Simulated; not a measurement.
# Calculated records

### Cr2C(OH)2 MXene monolayer in a perpendicular field

The cell holds 7 atoms: 2 H, 2 O, 2 Cr and 1 C. Cell: a = 3.014 Å, b = 3.014 Å, c = 24.373 Å, α = 90.0°, β = 90.0°, γ = 120.0°. Vacuum lies along c.

```
method                                     : plane-wave DFT, PBE-D3(BJ), built-in PAW (and 1 further level or step)
program                                    : unnamed code
settings of one run                        : cutoff 420 eV, 18×18×1 k-mesh, smearing width 0.02585 eV, collinear spin, 1 layers, stack Cr2C(OH)2 MXene monolayer, PAW set soft 2, starting moments 0 0.01 1.41 -0.13 1.41 0.01 0 μB
cost                                       : 4 runs, 19 min in all on 2 threads of Intel Xeon at 2.50GHz (Skylake/Cascade Lake), shared host (the runs of this entry)
notes                                      : In doubt: warnings of the run leave room for a lower electronic state (in some of the runs), so energies may not be the lowest and differences between runs may mislead. The run is spin-polarised, with a total moment of 0.00 μB a cell (absolute 4.75). The program’s warnings: seeded moment not kept, stability check not made and xc potential rough in thin density. Semilocal functionals give gaps that are too small, and excitons are not included. The program flags that a lower electronic or magnetic state may exist in some of these runs, so differences between them are in doubt. [rest of the remark cut]
gap without field                          : 0.281 eV
ionisation energy, upper face              : 1.55 eV
electron affinity, upper face              : 1.27 eV
equivalent conductor thickness, atoms held : 8.73 Å
```

The induced dipole equals that of a perfect conductor 8.73 Å thick, while the outer atoms lie 6.37 Å apart; an out-of-plane ε follows only once a thickness t is chosen, by 1 − 1/ε = 8.73 Å / t. The gap goes from 0.28 eV to 0.16 eV at -0.1 V/Å.

[Logs are printed without paths, hosts, clocks, repeated set-up lines and the standing remarks that a program may print on its own settings, such as how far it seeks lower states.]

[Hosts, paths, dates, database ids (printed as entryN), source tags and the programs' standing remarks are cut or masked in the printed files.]

[Maps of the electrostatic potential energy from the program leave out the sawtooth potential of an applied field or a dipole correction, so their vacuum need not be flat; planar profiles and work functions include it.]
